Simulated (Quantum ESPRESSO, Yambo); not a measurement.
# Quasiparticle gap of HfS2 (1T monolayer) in Yambo, part 2 of 2

Wanted: ground state, empty states, screening and self-energy for HfS2 (1T monolayer).

Quantum ESPRESSO 7.5 and Yambo 5.3.0; PBE and many-body steps on it, plane waves. Known limits of the many-body steps: not at the basis limit; no spin-orbit coupling.

So far. Step 3 (Bands along the symmetry lines): The gap is 1.333 eV, −0.019 eV from the run before at this level. Step 4 (Empty states on the mesh, 6×6×1 mesh, 98 bands): On this mesh the gap is 1.333 eV.

**5. Conversion and set-up**

This step: Yambo 5.3.0; conversion and set-up on PBE, plane waves, norm-conserving pseudopotentials.

The states are converted to the many-body program's format and the q mesh is built.

Started as:

```bash
> (cd o/x.save; p2y > p2y.log; mv SAVE ../..); yambo > setup.log
```

The program printed:

```text
 Yambo, version 5.3.0

 [02] CORE Variables Setup
 =========================

  [02.01] Unit cells
  ==================

  Cell kind             :  HCP
  Atoms in the cell     :  Hf  S
  number of Hf atoms    :  1
  number of S  atoms    :  2

  List of atomic masses
  Mass of Hf    :  178.4900
  Mass of S     :  32.06000

  List of atomic coordinates    : [cc]
  Hf1       :   0.00000   0.00000  15.11781  order 1
  S1       : -0.29953E-10   3.9826       17.849      order 2
  S2       :   3.44908   1.99132  12.38683  order 3

  Alat factors          :   6.89815   5.97397  30.23562 [a.u.]
  Direct lattice volume :   1245.99    [a.u.]
  Direct lattice vectors:  A[ 1 ]  A[ 2 ]  A[ 3 ]
   A[ 1 ]:   1.0000     -0.94898E-10   0.0000      [iru]
    6.8982     -0.56692E-09   0.0000      [cc]
   A[ 2 ]: -0.500000  1.000000  0.000000  [iru]
  -3.449075  5.973974  0.000000  [cc]
   A[ 3 ]:  0.000000  0.000000  1.000000  [iru]
    0.00000   0.00000  30.23562  [cc]

  Recip. lattice volume :  0.199079 [a.u.]
  Recip. lattice vectors:  B[ 1 ]  B[ 2 ]  B[ 3 ]
   B[ 1 ]:  1.000000  0.500000  0.000000  [iku]
   0.910851  0.525880 -0.000000  [cc]
   B[ 2 ]:  0.94898E-10   1.0000       0.0000      [iku]
   0.86438E-10   1.0518      -0.0000      [cc]
   B[ 3 ]:  0.000000  0.000000  1.000000  [iku]
  -0.000000 -0.000000  0.207807  [cc]

  [02.02] Symmetries
  ==================

  Inversion symmetry    : yes
  Spatial inversion     : yes
  Inversion index       :   7
  K-space Time-reversal : no
  Magnetic symmetries   : no
  Group table correct   : yes
  Symmetries units      :  [cc]

   [S  1]:   1.0000     -0.66969E-26   0.0000      0.80644E-16   1.0000       0.0000       0.0000       0.0000       1.0000
   [S  2]:   1.0000     -0.16437E-09   0.0000     -0.15816E-09  -1.0000       0.0000       0.0000       0.0000      -1.0000
   [S  3]: -0.500000  0.866025  0.000000 -0.866025 -0.500000  0.000000  0.000000  0.000000  1.000000
[...]
[S 11]:  0.500000  0.866025  0.000000  0.866025 -0.500000  0.000000  0.000000  0.000000  1.000000
   [S 12]:  0.500000 -0.866025  0.000000 -0.866025 -0.500000  0.000000  0.000000  0.000000  1.000000

  [02.03] Reciprocal space
  ========================

  nG shells         :  2915
  nG charge         :   59441
  nG WFs            :   9431
  nC WFs            :   7476
  G-vecs. in first 80 shells:  [ Number ]
     1    3    5    7    9   11   17   29   41
    53   55   67   69   81   93   95  107  113
   125  137  139  151  163  175  177  189  195
[...]
787   799   801   825   837   849   861   885
  ...
  Shell energy in first 80 shells:  [ mHa ]
[...]
4232.02      4271.92      4371.59      4411.49      4649.01      4768.54      4785.12      4825.02      4858.19
    4929.70      4977.89      4999.49      5064.26      5172.22      5253.58      5308.34      5321.64      5323.36
[...]
K/Q-points units:
  rlu = crystal or reduced units; cc = cartesian coordinates; iku = interal k-units

  K [1]          [rlu]:  0.000000  0.000000  0.000000
         WF components:   7443
  K [2]          [rlu]:  0.66892E-26  0.16667       0.0000
         WF components:   7435
  K [3]          [rlu]:  0.83698E-26  0.33333       0.0000
         WF components:   7430
  K [4]          [rlu]: -0.13281E-25 -0.50000       0.0000
         WF components:   7426
  K [5]          [rlu]:  0.166667  0.166667  0.000000
         WF components:   7430
  K [6]          [rlu]:  0.166667  0.333333  0.000000
         WF components:   7454
  K [7]          [rlu]:  0.333333  0.333333  0.000000
         WF components:   7476

  [02.05] Energies & Occupations
  ==============================

  [X] === General ===
  [X] Electronic Temperature                        :  0.000000  0.000000 [eV K]
  [X] Bosonic    Temperature                        :  0.000000  0.000000 [eV K]
  [X] Finite Temperature mode                       : no
  [X] El. density                                   :  0.12998E+24 [cm-3]
  [X] Fermi Level                                   : -1.496331 [eV]

  [X] === Gaps and Widths ===
  [X] Conduction Band Min                           :  1.332935 [eV]
  [X] Valence Band Max                              :  0.000000 [eV]
  [X] Filled Bands                                  :  12
  [X] Empty Bands                                   :   13   98
  [X] Direct Gap                                    :  2.101192 [eV]
  [X] Direct Gap localized at k                     :  1
  [X] Indirect Gap                                  :  1.332935 [eV]
  [X] Indirect Gap between kpts                     :   1   4
  [X] Last valence band width                       :  1.727532 [eV]
  [X] 1st conduction band width                     :  1.477327 [eV]

  E @ K [1]:  [eV]
  -61.99875 -30.62630 -30.52301 -30.52301 -12.75724 -11.37356  -3.97816  -2.58542
[...]
occ @ K [1]
[...]
E @ K [2]:  [eV]
[...]
occ @ K [2]
[...]
E @ K [3]:  [eV]
[...]
occ @ K [3]
[...]
E @ K [4]:  [eV]
[...]
occ @ K [4]
[...]
E @ K [5]:  [eV]
[...]
occ @ K [5]
[...]
E @ K [6]:  [eV]
[...]
occ @ K [6]
[...]
E @ K [7]:  [eV]
[...]
occ @ K [7]
[...]
2.000000  2.000000  2.000000  2.000000  0.000000  0.000000  0.000000  0.000000
   0.000000  0.000000  0.000000  0.000000  0.000000  0.000000  0.000000  0.000000

 [03] Transferred momenta grid and indexing
 ==========================================

 IBZ Q-points                                      :   7
 BZ  Q-points                                      :   36

 K/Q-points units:
 rlu = crystal or reduced units; cc = cartesian coordinates; iku = interal k-units

 Q [1]          [rlu]:  0.000000  0.000000  0.000000
 Q [2]          [rlu]:  0.15520E-16  0.16667       0.0000
 Q [3]          [rlu]:  0.31040E-16  0.33333       0.0000
 Q [4]          [rlu]: -0.46560E-16 -0.50000       0.0000
 Q [5]          [rlu]:  0.166667  0.166667  0.000000
 Q [6]          [rlu]:  0.166667  0.333333  0.000000
 Q [7]          [rlu]:  0.333333  0.333333  0.000000

  [03.01] X indexes
  =================

   [03.01.01] Sigma indexes
   ========================

 [06] Game Over & Game summary
```

**6. Screening and self-energy, 6×6×1 mesh, 98 bands, screening to 108.8 eV**

Now the one-shot GW correction: screening in the RPA, then the self-energy of the levels asked for.

This step: G0W0 on PBE, plane waves, norm-conserving pseudopotentials.

Input file gw1.in:

```
HF_and_locXC
gw0
dyson
ppa
em1d
rim_cut
rim_w
RandQpts= 3000000
RandGvec= 100 RL
CUTGeo= "slab z"
RandGvecW= 9 RL
EXXRLvcs= 50 Ry
VXCRLvcs= 200 Ry
Chimod= "HARTREE"
% BndsRnXp
 1 | 98 |
%
NGsBlkXp= 8 Ry
% LongDrXp
 1 | 1 | 0 |
%
% GbndRnge
 1 | 98 |
%
DysSolver= "n"
ExtendOut
PPAPntXp= 27.21138 eV
% QPkrange
 1 | 7 | 5 | 17 |
%
```

Started as:

```bash
> OMP_NUM_THREADS=1 mpirun -n 4 yambo -F gw1.in -J gw1 -C gw1 > gw1.log
```

The program printed:

```text
 Yambo, version 5.3.0

 [02] CORE Variables Setup
 =========================

  [... cell, symmetries and grids as in the set-up ...]

  [02.05] Energies & Occupations
  ==============================

  [X] === General ===
  [X] Electronic Temperature                        :  0.000000  0.000000 [eV K]
  [X] Bosonic    Temperature                        :  0.000000  0.000000 [eV K]
  [X] Finite Temperature mode                       : no
  [X] El. density                                   :  0.12998E+24 [cm-3]
  [X] Fermi Level                                   : -1.496331 [eV]

  [X] === Gaps and Widths ===
  [X] Conduction Band Min                           :  1.332935 [eV]
  [X] Valence Band Max                              :  0.000000 [eV]
  [X] Filled Bands                                  :  12
  [X] Empty Bands                                   :   13   98
  [X] Direct Gap                                    :  2.101192 [eV]
  [X] Direct Gap localized at k                     :  1
  [X] Indirect Gap                                  :  1.332935 [eV]
  [X] Indirect Gap between kpts                     :   1   4
  [X] Last valence band width                       :  1.727532 [eV]
  [X] 1st conduction band width                     :  1.477327 [eV]

 [03] Transferred momenta grid and indexing
 ==========================================

 IBZ Q-points                                      :   7
 BZ  Q-points                                      :   36

 K/Q-points units:
 rlu = crystal or reduced units; cc = cartesian coordinates; iku = interal k-units

 Q [1]          [rlu]:  0.000000  0.000000  0.000000
 Q [2]          [rlu]:  0.15520E-16  0.16667       0.0000
 Q [3]          [rlu]:  0.31040E-16  0.33333       0.0000
 Q [4]          [rlu]: -0.46560E-16 -0.50000       0.0000
 Q [5]          [rlu]:  0.166667  0.166667  0.000000
 Q [6]          [rlu]:  0.166667  0.333333  0.000000
 Q [7]          [rlu]:  0.333333  0.333333  0.000000

 [04] Coloumb potential Random Integration (RIM)
 ===============================================

 Performing RIM of v_slab

  [04.01] RIM initialization
  ==========================

  * Diagonal components only detected *

  8 x (sBL volume)        :  0.044240 [a.u.]
  sBZ random points       :  3000000
  Points outside the sBZ  :  24000829
  RL volume               :  0.199079 [a.u.]
  Integrated volume       :  0.199072 [a.u.]

  [04.02] RIM integrals
  =====================

  Gamma point sphere radius             :  0.041160 [a.u.]
  Points outside the sphere             :  2398884
  [Int_sBZ(q=0) 1/q^2]*(Vol_sBZ)^(-1/3) =:  7.559468
                                 should be <:  7.795600

  Summary of Coulomb integrals for non-metallic bands |Q|[au] RIM/Bare

  Q [1] 0.100000E-4 0.969710 * Q [2] 0.175293 1.031939
  Q [5] 0.303617 1.033712 * Q [3] 0.350587 1.028690
  Q [6] 0.463782 1.018975 * Q [4] 0.525880 1.015312
  Q [7] 0.607234 1.011534
  Non-periodic chartesian directions : none
  Optical renormalization            :  30.23562 [au]
  Polarizability dimension           : length

 [05] Coloumb potential CutOffslab
 =================================

 Cut directionsZ
 Slab Cutoff:Z
 Symmetry test passed : yes

 [06] Dipoles
 ============

  [06.01] Setup: observables and procedures
  =========================================

  [WARNING] [x,Vnl] slows the Dipoles computation. To neglect it rename the ns.kb_pp file

 [07] Dynamic Dielectric Matrix (PPA)
 ====================================

 [WR./gw1//ndb.pp]---------------------------------------------------------------
  Brillouin Zone Q/K grids (IBZ/BZ)                :    7   36    7   36
  RL vectors                                       :   9439 [WF]
  Coulomb cutoff potential                         : slab z
  Electronic Temperature                           :  0.000000 [K]
  Bosonic    Temperature                           :  0.000000 [K]
  PPA    diel. fun.  energies                      : Perdew, Burke & Ernzerhof(X)+Perdew, Burke & Ernzerhof(C)
  wavefunctions                                    : Perdew, Burke & Ernzerhof(X)+Perdew, Burke & Ernzerhof(C)
  Global Gauge                                     : length
  X matrix size                                    :   501
  X band range                                     :    1   98
  X e/h energy range                               : -1.000000 -1.000000 [eV]
  X Time ordering                                  : R
  X Hxc Kernel                                     : HARTREE
  X Drude frequency                                :  0.000000  0.000000
  X poles                                          :  100.0000 [o/o]
  RL vectors in the sum                            :   9439
  [r,Vnl] included                                 : yes
  Field direction                                  :  0.707107E-5  0.707107E-5   0.00000
  BZ energy Double Grid                            : no
  BZ energy DbGd points                            : 0
  BZ Q point size factor                           : -1.000000
  X Optical Averaged directions                    : none

 [08] Local Exchange-Correlation + Non-Local Fock
 ================================================

 [VXC] Plane waves :   59441
 [EXS] Plane waves :   7467

 QP @ state[ 1 ] K range:   1   7
 QP @ state[ 1 ] b range:   5  17

 [xc] Functional : Perdew, Burke & Ernzerhof(X)+Perdew, Burke & Ernzerhof(C)
 [xc] LIBXC used to calculate xc functional
  PP Number of Atomic Species                      :  2
  NLCC RL compoments                               :   59441
  PP Number of Atomic Species                      :  2
  NLCC RL compoments                               :   59441

 [xc] E_xc :  -10.51400 [Ha]
      E_xc :  -21.02799 [Ry]

  Local XC kind (lXC) : Perdew, Burke & Ernzerhof(X)+Perdew, Burke & Ernzerhof(C)
  Non-Local XC kind (nlXC) : Hartree-Fock

  Corrections @ K [1] :  [eV]
 <5|nlXC|5> = -21.32677  0.49693E-18 <5|lXC|5> = -13.26606 -0.99346E-32
 <6|nlXC|6> = -21.48113 -0.69160E-18 <6|lXC|6> = -13.90238  0.18882E-15
 <7|nlXC|7> = -15.89963  0.54791E-17 <7|lXC|7> = -11.80885 -0.37763E-15
 <8|nlXC|8> = -16.61082  0.26143E-17 <8|lXC|8> = -13.44342  0.37763E-15
 <9|nlXC|9> = -16.61082 -0.86875E-17 <9|lXC|9> = -13.44342 -0.68134E-32
 <10|nlXC|10> = -15.18994  0.52057E-17 <10|lXC|10> = -12.19422  0.22268E-29
 <11|nlXC|11> = -16.01585  0.16744E-17 <11|lXC|11> = -13.59103  0.94408E-16
 <12|nlXC|12> = -16.01585  0.23909E-17 <12|lXC|12> = -13.59103 -0.37763E-15
 <13|nlXC|13> = -7.920275 -0.27278E-17 <13|lXC|13> = -13.30902  0.94408E-16
 <14|nlXC|14> = -7.920263  0.58427E-18 <14|lXC|14> = -13.30902  0.94408E-16
[...]
Corrections @ K [2] :  [eV]
[...]
Corrections @ K [3] :  [eV]
[...]
Corrections @ K [4] :  [eV]
[...]
Corrections @ K [5] :  [eV]
[...]
Corrections @ K [6] :  [eV]
[...]
Corrections @ K [7] :  [eV]
[...]
<13|nlXC|13> = -7.338561  0.41630E-18 <13|lXC|13> = -13.08835 -0.56645E-15
 <14|nlXC|14> = -7.796792 -0.13948E-18 <14|lXC|14> = -13.60752  0.47204E-16
 <15|nlXC|15> = -7.796790  0.25554E-17 <15|lXC|15> = -13.60752  0.82607E-16
 <16|nlXC|16> = -7.799239  0.87199E-18 <16|lXC|16> = -13.36724  0.47204E-16
 <17|nlXC|17> = -7.799260 -0.16816E-17 <17|lXC|17> = -13.36726 -0.18882E-15

  [08.01] Hartree-Fock occupations report
  =======================================

  [Hartree-Fock] === General ===
  [Hartree-Fock] Electronic Temperature             :  0.000000  0.000000 [eV K]
  [Hartree-Fock] Bosonic    Temperature             :  0.000000  0.000000 [eV K]
  [Hartree-Fock] Finite Temperature mode            : no
  [Hartree-Fock] El. density                        :  0.12998E+24 [cm-3]
  [Hartree-Fock] Fermi Level                        : -1.496331 [eV]

  [Hartree-Fock] === Gaps and Widths ===
  [Hartree-Fock] Conduction Band Min                :  5.801343 [eV]
  [Hartree-Fock] Valence Band Max                   : -2.424818 [eV]
  [Hartree-Fock] Filled Bands                       :  12
  [Hartree-Fock] Empty Bands                        :   13   98
  [Hartree-Fock] Direct Gap                         :  9.850519 [eV]
  [Hartree-Fock] Direct Gap localized at k          :   4
  [Hartree-Fock] Indirect Gap                       :  8.226161 [eV]
  [Hartree-Fock] Indirect Gap between kpts          :   1   4
  [Hartree-Fock] Last valence band width            :  2.813561 [eV]
  [Hartree-Fock] 1st conduction band width          :  2.758703 [eV]

 [09] Dyson equation: Newton solver
 ==================================

  [09.01] RIM-W interpolation
  ===========================

  [WARNING] RIM-W works only for 2D semiconductors with slab cutoff
  Found compatible q grid: 2D
  q_min[ 1 ]:  0.16667      0.39083E-12   0.0000     [rlu]
   0.166667  0.083333  0.000000 [iku]
  q_min[ 2 ]:  0.15520E-16  0.16667       0.0000     [rlu]
   0.15816E-10  0.16667       0.0000     [iku]
  G-vectors :   9
  G-vectors loaded:   63
  Number of interpolated frequencies:  2

  Evaluating coefficients q = 0
  Evaluating coefficients q = 0

  [09.02] RIM-W integrals
  =======================

  8 x (sBL volume)        :  0.044240 [a.u.]
  sBZ random points       :  3000000
  Points outside the sBZ  :  24000829
  RL volume               :  0.199079 [a.u.]
  Integrated volume       :  0.199072 [a.u.]

  [09.03] RIM integrals
  =====================

  Comparison between head Wc = W - v averages: < Wc > [au] RIM-W/RIM

   < -Wc [Q = 1] > 0.316557E-1 0.367452E-4 * < -Wc [Q = 2] > 0.004661 0.004476
   < -Wc [Q = 3] > 0.839629E-3 0.822921E-3 * < -Wc [Q = 4] > 0.288240E-3 0.285281E-3
   < -Wc [Q = 5] > 0.001222 0.001192 * < -Wc [Q = 6] > 0.404614E-3 0.399948E-3
   < -Wc [Q = 7] > 0.195281E-3 0.193956E-3

  Comparison between head Wc = W - v averages: < Wc > [au] RIM-W/RIM

   < -Wc [G = 1,G`=0] > 0.316557E-1 0.367452E-4 * < -Wc [G = 2,G`=0] >-0.002127 0.000000
   < -Wc [G = 3,G`=0] >-0.002127 0.000000 * < -Wc [G = 4,G`=0] > 0.509705E-4  0.00000
   < -Wc [G = 5,G`=0] > 0.509503E-4  0.00000 * < -Wc [G = 6,G`=0] > 0.114028E-3  0.00000
   < -Wc [G = 7,G`=0] > 0.114064E-3  0.00000 * < -Wc [G = 8,G`=0] >-0.330767E-4  0.00000
   < -Wc [G = 9,G`=0] >-0.330830E-4  0.00000

 [10] G0W0 (W PPA)
 =================

 [  GW  ] Bands range     :    1   98
 [GW/PPA] G damping       :  0.100000 [eV]

 QP @ state[ 1 ] K range:   1   7
 QP @ state[ 1 ] b range:   5  17

  Sc/G bands                                       :    1   98
  Sc/G damping                                     :  0.100000 ev
  Sc bands terminator                              : no
  Sx RL components                                 :   7467

  QP @ state[ 1 ] K range                          :   1   7
  QP @ state[ 1 ] b range                          :   5  17
  GF energies kind                                 : Perdew, Burke & Ernzerhof(X)+Perdew, Burke & Ernzerhof(C)
  GF WF`s kind                                     : Perdew, Burke & Ernzerhof(X)+Perdew, Burke & Ernzerhof(C)
  Xs energies kind                                 : Perdew, Burke & Ernzerhof(X)+Perdew, Burke & Ernzerhof(C)
  Xs WF`s kind                                     : Perdew, Burke & Ernzerhof(X)+Perdew, Burke & Ernzerhof(C)

 [14] Game Over & Game summary
```

Numbers from this step:

```
G0W0 gap on the mesh                         : 2.979 eV
starting gap on the mesh                     : 1.333 eV
k of the valence top                         : 0, 0, 0
k of the conduction bottom                   : 0, -0.5, 0
least direct G0W0 gap on the computed points : 4.005 eV
Z at the valence top                         : 0.7591
Z at the conduction bottom                   : 0.7744
```

The gap on the mesh goes from 1.33 eV to 2.98 eV, a correction of +1.65 eV.

Limits: finite bands, cutoff and mesh; no spin-orbit coupling. v1 is the top filled band, c1 the lowest empty one. The levels before and after the correction (eV, zero at the valence-band top of each column):

```tsv
	conduction bottom	valence top
Kohn-Sham	1.33	0.00
G0W0	2.98	0.00
```

```tsv
	level	energy (eV)
Kohn-Sham	Γ v3	-0.828
Kohn-Sham	Γ v2-v1	0.000
Kohn-Sham	Γ c1-c2	2.101
Kohn-Sham	Γ c3	2.847
Kohn-Sham	(0 -0.5 0) v3	-2.213
Kohn-Sham	(0 -0.5 0) v2	-1.238
Kohn-Sham	(0 -0.5 0) v1	-1.045
Kohn-Sham	(0 -0.5 0) c1	1.333
Kohn-Sham	(0 -0.5 0) c2	4.116
Kohn-Sham	(0 -0.5 0) c3	4.161
G0W0	Γ v3	-1.026
G0W0	Γ v2-v1	0.000
G0W0	Γ c1-c2	4.005
G0W0	Γ c3	4.678
G0W0	(0 -0.5 0) v3	-2.292
G0W0	(0 -0.5 0) v2	-1.430
G0W0	(0 -0.5 0) v1	-1.164
G0W0	(0 -0.5 0) c1	2.979
G0W0	(0 -0.5 0) c2	6.340
G0W0	(0 -0.5 0) c3	6.258
```

**7. Where the time went**

Times are wall times on the hardware named with each run, good to a factor of about two.

```tsv
step	time	memory (GiB)
ground state	8.7 s	0.36
bands along the symmetry lines	6.9 s	0.3
empty states on the mesh	15 s	0.5
```

**8. What came out**

* PBE gap: 1.33 eV, indirect
* G0W0 gap on the mesh: 2.98 eV
* GW settings: 6×6×1 mesh, 98 bands, screening to 108.8 eV, Godby-Needs plasmon pole
* known limits: not at the basis limit; no spin-orbit coupling

What this shows: G0W0 moves the gap on the mesh from 1.33 eV to 2.98 eV (+1.65 eV), with Z of 0.76 and 0.77 at the edges. The dearest step here is «screening and self-energy». Bands and cutoff are finite, so the gap is not at the basis limit. The miss can reach some tenths of an eV and take either sign; the mesh is an error of its own. The many-body steps are scalar-relativistic: spin-orbit coupling is not in them.

[Paths, hosts, dates, memory and timing lines, banners, echoed tables and standing remarks are left out of the program output.]

[Logs are printed without paths, hosts, clocks, repeated set-up lines and the standing remarks that a program may print on its own settings, such as how far it seeks lower states.]

[Runs of the session that timed out or met a known fault of the program may be left out.]

[Hosts, paths, dates, database ids (printed as entryN), source tags and the programs' standing remarks are cut or masked in the printed files.]
